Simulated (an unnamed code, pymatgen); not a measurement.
# An unknown phase: cell and symmetry from its lines

The list is the powder pattern of one crystalline phase, taken with Cu Kα1 X-rays, λ = 1.54056 Å. It contains Sn and Ni. Its calculated density is 7.74 g/cm³.

Calculated pattern (pymatgen): kinematic powder X-ray diffraction, neutral independent atoms without anomalous dispersion, Lorentz-polarisation factor of an unpolarised beam without monochromator, isotropic B of 1.22 Å² (Sn) and 1.6 Å² (Ni). The library's third form-factor coefficient of Sn was corrected from 2.118 to 2.78. Listed are the 25 strongest lines between 10° and 70°, the first 20.

```
2θ (°)      I
12.218    0.6
24.579    0.3
30.860   24.8
30.886   37.8
31.512    3.0
33.328   23.5
36.175  100.0
37.238    6.1
39.863    9.3
43.738    1.5
44.224   16.4
49.132    5.9
50.389    0.8
54.500    3.1
54.931   24.2
57.228    0.7
60.280   17.5
64.298    1.9
64.342   14.2
64.357    3.5
```

Q: What are the crystal system, the lattice parameters and the possible space groups?

The lines index on hexagonal axes, where 1/d² = 4(h² + hk + k²)/(3a²) + l²/c². Least squares over the listed lines gives 4/(3a²) = 0.119503 and 1/c² = 0.004772 Å⁻².

```
2θ (°)  1/d² obs     hkl  1/d² calc
12.218   0.01909     002    0.01909
24.579   0.07636     004    0.07636
30.860   0.11931     005    0.11931
30.886   0.11950     100    0.11950
31.512   0.12427     101    0.12428
33.328   0.13859     102    0.13859
36.175   0.16246     103    0.16245
37.238   0.17180     006    0.17180
39.863   0.19586     104    0.19586
43.738   0.23384     007    0.23384
44.224   0.23881     105    0.23881
49.132   0.29131     106    0.29130
50.389   0.30542     008    0.30542
54.500   0.35334     107    0.35334
54.931   0.35852     110    0.35851
57.228   0.38655     009    0.38655
60.280   0.42492     108    0.42493
64.298   0.47723  0 0 10    0.47722
64.342   0.47781     115    0.47782
64.357   0.47801     200    0.47801
```

Cell: a = 3.3403 Å, c = 14.4757 Å; volume 139.9 Å³.

In the true structure no condition holds for general hkl: the lattice is primitive. The space group sets no further condition on zones or rows. Absences alone leave P3, P-3, P312, P321, P3m1, P31m, P-31m, P-3m1, P6, P-6, P6/m, P622, P6mm, P-6m2, P-62m and P6/mmm; intensities must choose among them.

The cell's mass is ρV/1.6605 = 652 u, which 1 × NiSn5 (652.24 u each) matches.

Structure used (NiSn5, P-6m2 (no. 187)):

```
site  atom    x    y       z
  2i    Sn  2/3  1/3  0.1212
  2g    Sn    0    0  0.3104
  1f    Sn  2/3  1/3     1/2
  1a    Ni    0    0       0
```

A made-up structure: cell and coordinates come from a PBEsol relaxation of a made-up starting structure.

Wall times of the underlying runs (NiSn5), all on 4 threads of Arm Neoverse V1, shared host:

| program | run | level | atoms | k-mesh | cutoff | wall time |
| --- | --- | --- | --- | --- | --- | --- |
| pymatgen | X-ray powder pattern | – | – | – | – | 1.4 s |
| unnamed code | cell relaxation | PBEsol, spin-polarised | 6 | 9×9×2 | 420 eV | 1.9 min |

[Logs are printed without paths, hosts, clocks, repeated set-up lines and the standing remarks that a program may print on its own settings, such as how far it seeks lower states.]

[A formula made up here can match a known compound.]
